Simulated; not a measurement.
# Te2W monolayer (2H): modes against uniaxial strain along a, the zigzag direction, with the width clamped

Aim: how do the optical modes of Te2W monolayer (2H) shift and split under this strain?

Method: DFT PBEsol, scalar-relativistic, plane waves, PAW; PAW set soft_1.

### 1. The structure

The cell holds 3 atoms: 1 W and 2 Te. Its edges and angles: a = 3.530 Å, b = 3.530 Å, c = 31.000 Å, α = 90.0°, β = 90.0°, γ = 120.0°. Vacuum lies along c. The height across the vacuum is the one that the program set for its solve, not the one typed.

### 2. Relaxation

Harmonic phonons are second derivatives at a point where the forces vanish, and they are wanted at zero stress, so atoms and cell are relaxed first. The program lengthens the typed cell of 20.0 Å along the normal to 31.0 Å, as its cut-off of the electrostatics needs, and moves no atom.

input.yaml reads:

```yaml
crystal:
  lattice:
    - [3.53, 0.0, 0.0]
    - [-1.765, 3.05707, 0.0]
    - [0.0, 0.0, 20.0]
  atoms:
    - { symbol: W, position: [0.333333, 0.666667, 0.5] }
    - { symbol: Te, position: [0.666667, 0.333333, 0.59] }
    - { symbol: Te, position: [0.666667, 0.333333, 0.41] }
  periodic: [true, true, false]
kpoints:
  mp_grid: { grid: [9, 9, 1] }
hamiltonian:
  xc: pbesol
  pseudopotentials: { kind: paw, paw: { folder: soft_1 }, xc_functional: pbe }
scf:
  occupations: { method: gaussian, width: 0.02 }
output:
  forces: true
  stress: true
  eigenvalues: true
  write_density: true
  write_potential: true
  elf: true
  volumetric_format: npy
relax:
  adjacent_minimum: "off"
  f_tol: 0.005
  max_steps: 80
  cell: { stress_2d_tol: 0.02 }
```

Command:

```console
$ dft run input.yaml --threads 4 --pin off --max-ram 16384MiB --backend cpu --events-out ev --progress --plain --runs-dir out
```

Numbers of over 12 decimals in the logs are rounded to 6 here.

The log of the run:

```text
Warning: crystal.periodic: the lattice vector that does not repeat stood 0.000° off the slab's normal, 20.000 Å along it as the deck builds it. The run solves the slab on a vector along the normal, 31.000 Å long, with every atom where it was (on the deck's vector they left 16.40 Å outside them, and the widest stretch free of ions among them is 1.80 Å). A fractional position that the run reports is one of the run's ce [...]
Warning: the atoms were moved onto the symmetric positions of the space group found under crystal.symmetry.tolerance 1.0e-5 (fractional; no operation is sought that the atoms, as they stand in a round, miss by more than twice it, and no atom is moved by as much as it), and the run uses the moved positions. Before a round's move an operation carried an atom to 4.71e-6 Å from where it should land, the largest such dist [...]
crystal.periodic: the lattice vector that does not repeat stood 0.000° off the slab's normal, 20.000 Å along it as the deck builds it. The run solves the slab on a vector along the normal, 31.000 Å long, with every atom where it was (on the deck's vector they left 16.40 Å outside them, and the widest stretch free of ions among them is 1.80 Å). A fractional position that the run reports is one of the run's cell, which [...]
Engine: dft, aarch64-unknown-linux-gnu
Pseudopotentials: kind: paw
Pseudopotential: W, paw, valence charge 14, recommended cutoff 420 eV (normal), soft_1/W.paw
Pseudopotential: Te, paw, valence charge 16, recommended cutoff 420 eV (normal), soft_1/Te.paw
Functional definition: PBEsol
  exchange = pbesol_x
  correlation = pbesol_c
Crystal: 3 atoms, lattice volume = 334.535 Å³
Basis set: ecut = 420 eV, 6481 PW (Γ), exchange–correlation on 48×48×432 points (8 copies of the dense FFT grid, shifted against one another)
Bands: 28, of which v1, the nominal top of the filled ones, is band 23 counted from 1 (22 counted from 0)
Symmetry: 12 space group operations
Space group: P-6m2 (ITA 187), of the structure as read, at distance tolerance 6.9e-5 Å
k-points: 12 of 81 (time reversal used)
Non-local potential: W, projectors of the file, l = 0: 3, l = 1: 2, l = 2: 2, l = 3: 1
Non-local potential: Te, projectors of the file, l = 0: 2, l = 1: 2, l = 2: 2, l = 3: 1
PAW form: soft (Blöchl's): semilocal exchange-correlation on the pseudo side does not see the compensation charge
PAW frozen core: W, regenerated for the run's functional, and the local potential with it (the file was generated under x = pbe(κ = 0.804, μ = 0.219515), c = pbe(β = 0.066725))
PAW frozen core: Te, regenerated for the run's functional, and the local potential with it (the file was generated under x = pbe(κ = 0.804, μ = 0.219515), c = pbe(β = 0.066725))
PAW one-centre angular grid: W, 590 points (default); XC on 64 Gauss nodes
PAW one-centre angular grid: Te, 590 points (default); XC on 64 Gauss nodes
Initial density: superposition of atomic densities (neutral atoms: chi_scale 0, normalization atom)
Initial wavefunctions: pseudopotential atomic-orbital guess
Functional: x = pbesol(κ = 0.804, μ = 0.123457), c = pbesol(β = 0.046)
SCF iter   1: F=—  HF=-24061.426523 eV  |F-HF|=—  |Δ(HF+E_count)|=         —  Δρ=1.42e-2  dr2=2.49e0  ethr=3.10e-3  ⟨swp⟩=20.0  Hψ=2884  notcnv=0
preconditioner: auto → Resta (q_TF=auto, 1.960 Å⁻¹)  ε∞=2.2  [insulator: Δε(μ)=0.866 eV  Ē_g=7.710 eV  σ=0.020 eV  W_gap=1.00  n_scr=18 (ndim 8)  ℏωp=8.6 eV  f_vac=0.744  D(μ)=0.00/eV (n_scr^D=0)  ε∞_Penn≈2.2  vacuum switching on, ρ_ref=4.3e-3 e/Å³]
SCF iter   2: F=—  HF=-24061.217646 eV  |F-HF|=—  |Δ(HF+E_count)|=   2.09e-1  Δρ=1.38e-2  dr2=1.77e0  ethr=3.10e-3  ⟨swp⟩=4.6  Hψ=769  notcnv=0  defer=12
SCF iter   3: F=—  HF=-24060.990137 eV  |F-HF|=—  |Δ(HF+E_count)|=   2.28e-1  Δρ=5.27e-3  dr2=1.72e-1  ethr=3.10e-3  ⟨swp⟩=3.5  Hψ=528  notcnv=0  defer=12
SCF iter   4: F=—  HF=-24060.963251 eV  |F-HF|=—  |Δ(HF+E_count)|=   2.69e-2  Δρ=1.60e-3  dr2=8.30e-3  ethr=3.75e-4  ⟨swp⟩=3.2  Hψ=686  notcnv=0  defer=12
SCF iter   5: F=—  HF=-24060.963010 eV  |F-HF|=—  |Δ(HF+E_count)|=   2.41e-4  Δρ=5.18e-4  dr2=5.61e-4  ethr=1.80e-5  ⟨swp⟩=3.0  Hψ=676  notcnv=0  defer=12
SCF iter   6: F=—  HF=-24060.963134 eV  |F-HF|=—  |Δ(HF+E_count)|=   1.24e-4  Δρ=1.13e-4  dr2=8.81e-5  ethr=1.22e-6  ⟨swp⟩=3.5  Hψ=645  notcnv=0  defer=12
SCF iter   7: F=—  HF=-24060.963221 eV  |F-HF|=—  |Δ(HF+E_count)|=   8.72e-5  Δρ=2.02e-5  dr2=2.63e-6  ethr=1.92e-7  ⟨swp⟩=3.8  Hψ=734  notcnv=0  defer=12
SCF iter   8: F=—  HF=-24060.963225 eV  |F-HF|=—  |Δ(HF+E_count)|=   3.57e-6  Δρ=5.19e-6  dr2=1.54e-7  ethr=5.72e-9  ⟨swp⟩=3.3  Hψ=629  notcnv=0  defer=12
SCF iter   9: F=-24060.963225 eV  HF=-24060.963225 eV  |F-HF|=7.23e-9  |Δ(HF+E_count)|=   1.52e-7  Δρ=1.33e-6  dr2=1.18e-8  ethr=2.17e-10  ⟨swp⟩=28.2  Hψ=3567  notcnv=0
SCF 1 converged in 9 iterations: F = -24060.963225 eV  dr2 = 1.18e-8
  greatest PAW one-centre occupation: 0.999 electrons in one spin orbital (limit 2), on the W atom at site 0 (counted from 0), in its partial waves of l = 0
relax step   1: F+E_penalty+E_count = -24060.96322501 eV  Δ(F+E_penalty+E_count) = +0.000e0 eV  max|allowed force component| = 4.811e-2 eV/Å  Δτ_max = 0.0000 Å  P = -1.176 N/m  Ω = 334.535 Å³  fix = [c, alpha, beta]  reactions: c -0.000 N/m  (9 SCF iters, dr2 threshold 1.00e-7 eV, accepted)
Crystal: 3 atoms, lattice volume = 325.949 Å³
Basis set: ecut = 420 eV, 6361 PW (Γ), exchange–correlation on 48×48×432 points (8 copies of the dense FFT grid, shifted against one another)
Initial density: handed on by an earlier stage of this run
Initial wavefunctions: those handed on with the density
iter 1 solved again at ethr=2.47e-5 eV; its pass at ethr=3.10e-3 eV (dr2=1.14e-2 eV) is discarded
SCF iter   1: F=—  HF=-24060.971589 eV  |F-HF|=—  |Δ(HF+E_count)|=         —  Δρ=7.97e-4  dr2=1.24e-2  ethr=2.47e-5  ⟨swp⟩=3.7  Hψ=2745  notcnv=0
preconditioner: auto → Resta (q_TF=auto, 1.969 Å⁻¹)  ε∞=2.3  [insulator: Δε(μ)=1.227 eV  Ē_g=7.705 eV  σ=0.020 eV  W_gap=1.00  n_scr=18 (ndim 8)  ℏωp=8.7 eV  f_vac=0.749  D(μ)=0.00/eV (n_scr^D=0)  ε∞_Penn≈2.3  vacuum switching on, ρ_ref=4.3e-3 e/Å³]
SCF iter   2: F=—  HF=-24060.971797 eV  |F-HF|=—  |Δ(HF+E_count)|=   2.08e-4  Δρ=1.09e-3  dr2=1.47e-2  ethr=2.47e-5  ⟨swp⟩=4.1  Hψ=669  notcnv=0
SCF iter   3: F=—  HF=-24060.970015 eV  |F-HF|=—  |Δ(HF+E_count)|=   1.78e-3  Δρ=2.54e-4  dr2=1.87e-4  ethr=2.47e-5  ⟨swp⟩=3.0  Hψ=535  notcnv=0
SCF iter   4: F=—  HF=-24060.970003 eV  |F-HF|=—  |Δ(HF+E_count)|=   1.18e-5  Δρ=7.91e-5  dr2=5.77e-5  ethr=4.07e-7  ⟨swp⟩=3.8  Hψ=750  notcnv=0
[...]
SCF 2 converged in 7 iterations: F = -24060.970001 eV  dr2 = 4.85e-8
relax step   2: F+E_penalty+E_count = -24060.97000069 eV  Δ(F+E_penalty+E_count) = -6.776e-3 eV  max|allowed force component| = 7.776e-2 eV/Å  Δτ_max = 0.0101 Å  P = +0.527 N/m  Ω = 325.949 Å³  energy of the carried Pulay correction = +5.588e-4 eV  fix = [c, alpha, beta]  reactions: c +0.000 N/m  (7 SCF iters, dr2 threshold 3.00e-7 eV, accepted)
Crystal: 3 atoms, lattice volume = 327.734 Å³
Basis set: ecut = 420 eV, 6373 PW (Γ), exchange–correlation on 48×48×432 points (8 copies of the dense FFT grid, shifted against one another)
iter 1 solved again at ethr=3.62e-6 eV; its pass at ethr=3.10e-3 eV (dr2=1.67e-3 eV) is discarded
SCF iter   1: F=—  HF=-24060.970915 eV  |F-HF|=—  |Δ(HF+E_count)|=         —  Δρ=3.83e-4  dr2=1.79e-3  ethr=3.62e-6  ⟨swp⟩=3.0  Hψ=2458  notcnv=0
preconditioner: auto → Resta (q_TF=auto, 1.967 Å⁻¹)  ε∞=2.3  [insulator: Δε(μ)=1.223 eV  Ē_g=7.663 eV  σ=0.020 eV  W_gap=1.00  n_scr=18 (ndim 8)  ℏωp=8.7 eV  f_vac=0.749  D(μ)=0.00/eV (n_scr^D=0)  ε∞_Penn≈2.3  vacuum switching on, ρ_ref=4.3e-3 e/Å³]
SCF iter   2: F=—  HF=-24060.971002 eV  |F-HF|=—  |Δ(HF+E_count)|=   8.75e-5  Δρ=4.25e-4  dr2=2.54e-3  ethr=3.62e-6  ⟨swp⟩=3.1  Hψ=603  notcnv=0
SCF iter   3: F=—  HF=-24060.970694 eV  |F-HF|=—  |Δ(HF+E_count)|=   3.08e-4  Δρ=8.58e-5  dr2=2.95e-5  ethr=3.62e-6  ⟨swp⟩=2.9  Hψ=510  notcnv=0
SCF iter   4: F=—  HF=-24060.970764 eV  |F-HF|=—  |Δ(HF+E_count)|=   7.00e-5  Δρ=3.90e-5  dr2=1.75e-5  ethr=6.41e-8  ⟨swp⟩=3.8  Hψ=758  notcnv=0
iter 5 did not close the SCF: its close was put off until two iterations running show no level that it waits for move by more than its bar (scf_convergence_deferred on its scf_iter line)
SCF iter   5: F=-24060.970762 eV  HF=-24060.970762 eV  |F-HF|=3.81e-8  |Δ(HF+E_count)|=   2.25e-6  Δρ=5.30e-6  dr2=9.17e-8  ethr=6.52e-10  ⟨swp⟩=19.6  Hψ=4066  notcnv=0
SCF iter   6: F=-24060.970762 eV  HF=-24060.970762 eV  |F-HF|=1.93e-9  |Δ(HF+E_count)|=   2.64e-9  Δρ=7.21e-7  dr2=4.02e-9  ethr=1.99e-10  ⟨swp⟩=10.9  Hψ=2599  notcnv=0
SCF 3 converged in 6 iterations: F = -24060.970762 eV  dr2 = 4.02e-9
relax step   3: F+E_penalty+E_count = -24060.97076159 eV  Δ(F+E_penalty+E_count) = -7.609e-4 eV  max|allowed force component| = 5.964e-2 eV/Å  Δτ_max = 0.0052 Å  P = -0.085 N/m  Ω = 327.734 Å³  energy of the carried Pulay correction = +4.406e-4 eV  fix = [c, alpha, beta]  reactions: c -0.000 N/m  (6 SCF iters, dr2 threshold 3.00e-7 eV, accepted)
[...]
relax step   4: F+E_penalty+E_count = -24060.97097025 eV  Δ(F+E_penalty+E_count) = -2.087e-4 eV  max|allowed force component| = 6.827e-3 eV/Å  Δτ_max = 0.0055 Å  P = -0.021 N/m  Ω = 328.203 Å³  energy of the carried Pulay correction = +4.098e-4 eV  fix = [c, alpha, beta]  reactions: c -0.000 N/m  (6 SCF iters, dr2 threshold 2.22e-7 eV, accepted)
[...]
relax step   5: F+E_penalty+E_count = -24060.97099390 eV  Δ(F+E_penalty+E_count) = -2.365e-5 eV  max|allowed force component| = 1.060e-4 eV/Å  Δτ_max = 0.0009 Å  P = -0.002 N/m  Ω = 328.006 Å³  energy of the carried Pulay correction = +4.227e-4 eV  fix = [c, alpha, beta]  reactions: c -0.000 N/m  (5 SCF iters, dr2 threshold 2.91e-9 eV, accepted)
Initial wavefunctions: pseudopotential atomic-orbital guess (no wavefunctions were taken with the density)
iter 1 solved again at ethr=7.11e-8 eV; its pass at ethr=3.10e-3 eV (dr2=3.27e-5 eV) is discarded
SCF iter   1: F=—  HF=-24060.970501 eV  |F-HF|=—  |Δ(HF+E_count)|=         —  Δρ=1.39e-5  dr2=1.33e-7  ethr=7.11e-8  ⟨swp⟩=6.8  Hψ=4393  notcnv=0
SCF iter   2: F=—  HF=-24060.970579 eV  |F-HF|=—  |Δ(HF+E_count)|=   7.85e-5  Δρ=6.59e-6  dr2=2.26e-8  ethr=2.90e-10  ⟨swp⟩=4.1  Hψ=902  notcnv=0
SCF iter   3: F=—  HF=-24060.970579 eV  |F-HF|=—  |Δ(HF+E_count)|=   2.13e-8  Δρ=1.34e-6  dr2=2.61e-9  ethr=4.92e-11  ⟨swp⟩=4.0  Hψ=723  notcnv=0
SCF iter   4: F=—  HF=-24060.970579 eV  |F-HF|=—  |Δ(HF+E_count)|=   1.55e-9  Δρ=6.78e-7  dr2=4.63e-9  ethr=5.66e-12  ⟨swp⟩=3.2  Hψ=785  notcnv=0
SCF iter   5: F=—  HF=-24060.970579 eV  |F-HF|=—  |Δ(HF+E_count)|=  5.75e-10  Δρ=1.89e-7  dr2=6.19e-11  ethr=5.66e-12  ⟨swp⟩=2.9  Hψ=473  notcnv=0
SCF iter   6: F=—  HF=-24060.970579 eV  |F-HF|=—  |Δ(HF+E_count)|=  7.28e-11  Δρ=4.67e-8  dr2=6.23e-12  ethr=1.00e-12  ⟨swp⟩=2.2  Hψ=459  notcnv=0
SCF iter   7: F=-24060.970579 eV  HF=-24060.970579 eV  |F-HF|=5.46e-11  |Δ(HF+E_count)|=  4.37e-11  Δρ=7.52e-9  dr2=8.24e-13  ethr=1.00e-12  ⟨swp⟩=12.6  Hψ=2354  notcnv=0
SCF 6 converged in 7 iterations: F = -24060.970579 eV  dr2 = 8.24e-13
relax step   6: F+E_penalty+E_count = -24060.97057916 eV  Δ(F+E_penalty+E_count) = +4.147e-4 eV  max|allowed force component| = 2.652e-4 eV/Å  Δτ_max = 0.0000 Å  P = -0.003 N/m  Ω = 328.006 Å³  fix = [c, alpha, beta]  reactions: c -0.000 N/m  stress off target by 3.30e-3 N/m on what of the cell is left free  SCF on the basis re-selected at this cell (its energy is not comparable with the rows above)  (7 SCF iters)
basis re-selected at this cell: Δ(F+E_penalty+E_count) = +4.147e-4 eV, ΔP = -0.001 N/m vs the last step (what re-selecting the basis moved, of the pressure what is left beyond the Pulay correction that the steps carried, after the strain that the cell walked since its last selection, with what the two solves' SCF thresholds leave and, on support functions, any second-order correction that the steps lacked; it is no m [...]
SCF converged after 7 iterations
Free energy (F): -24060.970579 eV
Harris-Foulkes:  -24060.970579 eV  (|F-HF|=5.46e-11)
Internal energy: -24060.970579 eV  (E = F + TS)
E sigma→0 (E₀):  -24060.970579 eV
Fermi energy:    -4.143460 eV
--- Per-component energies (eV) ---
  E_band       = -1407.323028
  E_kinetic    = 769.809027
  E_local      = -110671.200735  (includes V_loc(G=0)·N_el)
  E_nonlocal   = 115.837681
  E_hartree    = 54886.987936
  E_xc         = -509.256164
  E_vxc        = -435.447981  (∫ρ·V_xc dr)
  E_paw        = -17640.504744  (= ΣΔE_a)
  E_vpaw       = -960.297003  (= ΣTr[D̂ρ^β])
  E_aug_tail   = 0.000315  (compensation charges beyond the density's cutoff)
  E_ewald      = 48986.384623
  E_core_change = 0.971480  (= ΣΔE_core)
  E_smearing   = -0.000000  (= −TS)
  E_closure    = -0.000000  (closes the sum)
  Σ components = -24060.970579   (vs F -24060.970579, Δ=0.00e0)
--- Forces (eV/Å), atoms counted from 1 ---
  atom   1  W      0.00000000    -0.00000000     0.00000000
  atom   2  Te    -0.00000000     0.00000000     0.00026518
  atom   3  Te     0.00000000     0.00000000    -0.00026518
  max |Σ_I F_I| component: 8.10e-17 eV/Å
--- 2D stress c σ (N/m, compression-positive) ---
       -0.003303      -0.000000       0.000000
        0.000000      -0.003303      -0.000000
        0.000000      -0.000000      -0.000000
  P = ½ c Tr σ = -0.0033 N/m
--- Band table (eV; the first three rows and the last of 12) ---
  k-point 0: bands = [... 19 lower, -6.5366, -5.5875, -5.5875, -5.3711, -1.4823 (-1.4823°), -1.4823 (-1.4823°), -1.1917, -1.1917, ... 1 higher]
  k-point 1: bands = [... 19 lower, -6.3801, -5.8469, -5.6209, -5.3821, -2.1391, -2.0551, -1.5554 (-1.5554°), -1.2832, ... 1 higher]
  k-point 2: bands = [... 19 lower, -6.3905, -6.0460, -5.9665, -5.6048, -3.0571, -2.3166, -2.2327, -0.9371, ... 1 higher]
  k-point 11: bands = [... 19 lower, -8.0510, -7.9533, -6.6767, -4.7463, -3.5406, -2.7037, -1.7433, -0.5103, ... 1 higher]
  ° read free of the cell's end (the report's vacuum.weakly_bound_levels)
--- Relaxed structure (5 steps of the walk, 5 accepted, 1 SCFs on fresh bases) ---
  F+E_penalty+E_count = -24060.97057916 eV   max|allowed force component| = 2.652e-4 eV/Å   (the final SCF, on the basis selected at the relaxed cell)
  cell:  # Å, volume = 328.0060 Å³
    - [3.495382, 0, 0]
    - [-1.747691, 3.027090, 0]
    - [0, 0, 31.0]
  atoms:
    - { symbol: W, position: [0.333333, 0.666667, 0.322581] }
    - { symbol: Te, position: [0.666667, 0.333333, 0.380992] }
    - { symbol: Te, position: [0.666667, 0.333333, 0.264169] }
```

Wall time 23 s (4 threads of Arm Neoverse V2, shared host); peak memory 0.63 GiB; 86 s of CPU time.

The steps of the relaxation:

```tsv
step	energy less that of the first step (eV)	largest force component (eV/Å)	volume (Å³)
1	0.0000	0.0481	334.54
2	-0.0068	0.0778	325.95
3	-0.0075	0.0596	327.73
4	-0.0077	0.0068	328.20
5	-0.0078	0.0001	328.01
6*	-0.0074	0.0003	328.01
```

Relaxation steps marked * repeat the geometry before them on a plane-wave basis chosen anew for their cell, so energy and pressure can jump there.

Forces are held to the 12 operations that the run works with; a distortion that breaks them can't arise in this run.

```tsv
cell as run	before	after	change
a (Å)	3.530	3.495	-1.0 %
b (Å)	3.530	3.495	-1.0 %
```

The atoms that moved most (Å, along periodic axes as changes of fractional coordinates times the final cell, across vacuum about the mean position):

```tsv
atom	dx	dy	dz	length
Te3	0.000	0.000	-0.011	0.011
Te2	0.000	0.000	0.011	0.011
```

Final coordinates:

```xyz
3
Lattice="3.4954 0.0000 0.0000 -1.7477 3.0271 0.0000 0.0000 0.0000 31.0000" Properties=species:S:1:pos:R:3
W     0.0000    2.0181   10.0000
Te    1.7477    1.0090   11.8108
Te    1.7477    1.0090    8.1892
```

Numbers from this step:

```
gap on the k-mesh : 1.206 eV
area per atom     : 3.527 Å²
```

Valence density in the ac plane at fractional y = 0.333, with atoms of Te within 0.2 Å of it. It is the smooth field of the valence electrons, not physical close to the nuclei.

Ten steps, logarithmic in the rise over the least value, from '_' (0 e/Å³) to '@' (11 e/Å³), each cell a mean:
```
____________________________
____________________________
____________________________
____________________________
____________________________
____________________________
____________________________
____________________________
____________________________
____________________________
____________________________
____________________________
____________________________
____________..............__
::......::--==##%%@@@@##++--
::::::::::----==******++==--
----------::::----------::::
::::..::::--==##@@@@@@%%**==
..______....::--======--::::
____________________________
____________________________
____________________________
____________________________
____________________________
```
Columns run along a (3.5 Å), rows up along c (31.0 Å). Atoms in or near the plane, at fractional coordinates: Te at (0.67, 0.38), Te at (0.67, 0.26).

ELF in the ac plane at fractional y = 0.333, with atoms of Te within 0.2 Å of it. It is the smooth field of the valence electrons, not physical close to the nuclei.

Values, 24 rows by 14 columns, each cell a mean:
```
0.00 0.00 0.00 0.00 0.00 0.00 0.00 0.00 0.00 0.00 0.00 0.00 0.00 0.00
0.00 0.00 0.00 0.00 0.00 0.00 0.00 0.00 0.00 0.00 0.00 0.00 0.00 0.00
0.00 0.00 0.00 0.00 0.00 0.00 0.00 0.00 0.00 0.00 0.00 0.00 0.00 0.00
0.00 0.00 0.00 0.00 0.00 0.00 0.00 0.00 0.00 0.00 0.00 0.00 0.00 0.00
0.00 0.00 0.00 0.00 0.00 0.00 0.00 0.00 0.00 0.00 0.00 0.00 0.00 0.00
0.00 0.00 0.00 0.00 0.00 0.00 0.00 0.00 0.00 0.00 0.00 0.00 0.00 0.00
0.00 0.00 0.00 0.00 0.00 0.00 0.00 0.00 0.00 0.00 0.00 0.00 0.00 0.00
0.00 0.00 0.00 0.00 0.00 0.00 0.00 0.00 0.00 0.00 0.00 0.00 0.00 0.00
0.00 0.00 0.00 0.00 0.00 0.00 0.00 0.00 0.00 0.00 0.00 0.00 0.00 0.00
0.00 0.00 0.00 0.00 0.00 0.00 0.00 0.00 0.00 0.00 0.00 0.00 0.00 0.00
0.00 0.00 0.00 0.00 0.00 0.00 0.00 0.00 0.00 0.00 0.00 0.00 0.00 0.00
0.00 0.00 0.00 0.00 0.00 0.00 0.00 0.00 0.00 0.00 0.00 0.00 0.00 0.00
0.01 0.00 0.00 0.00 0.01 0.03 0.06 0.12 0.17 0.19 0.18 0.14 0.09 0.04
0.27 0.09 0.04 0.05 0.19 0.42 0.62 0.73 0.76 0.77 0.77 0.74 0.68 0.54
0.55 0.35 0.19 0.25 0.48 0.58 0.52 0.36 0.24 0.20 0.21 0.30 0.45 0.56
0.41 0.29 0.21 0.24 0.36 0.46 0.47 0.40 0.32 0.28 0.30 0.37 0.44 0.48
0.28 0.22 0.21 0.21 0.25 0.33 0.38 0.37 0.33 0.31 0.32 0.36 0.39 0.36
0.54 0.39 0.25 0.31 0.50 0.54 0.45 0.26 0.12 0.09 0.10 0.20 0.37 0.51
0.44 0.18 0.08 0.11 0.33 0.58 0.70 0.72 0.70 0.68 0.69 0.72 0.72 0.67
0.05 0.02 0.01 0.01 0.03 0.10 0.21 0.33 0.40 0.43 0.42 0.36 0.27 0.16
0.00 0.00 0.00 0.00 0.00 0.00 0.00 0.01 0.01 0.01 0.01 0.01 0.01 0.00
0.00 0.00 0.00 0.00 0.00 0.00 0.00 0.00 0.00 0.00 0.00 0.00 0.00 0.00
0.00 0.00 0.00 0.00 0.00 0.00 0.00 0.00 0.00 0.00 0.00 0.00 0.00 0.00
0.00 0.00 0.00 0.00 0.00 0.00 0.00 0.00 0.00 0.00 0.00 0.00 0.00 0.00
```
Columns run along a (3.5 Å), rows up along c (31.0 Å). Atoms in or near the plane, at fractional coordinates: Te at (0.67, 0.38), Te at (0.67, 0.26).

[end of part 1 of 3]

[Logs are printed without paths, hosts, clocks, repeated set-up lines and the standing remarks that a program may print on its own settings, such as how far it seeks lower states.]

[Hosts, paths, dates, database ids (printed as entryN), source tags and the programs' standing remarks are cut or masked in the printed files.]
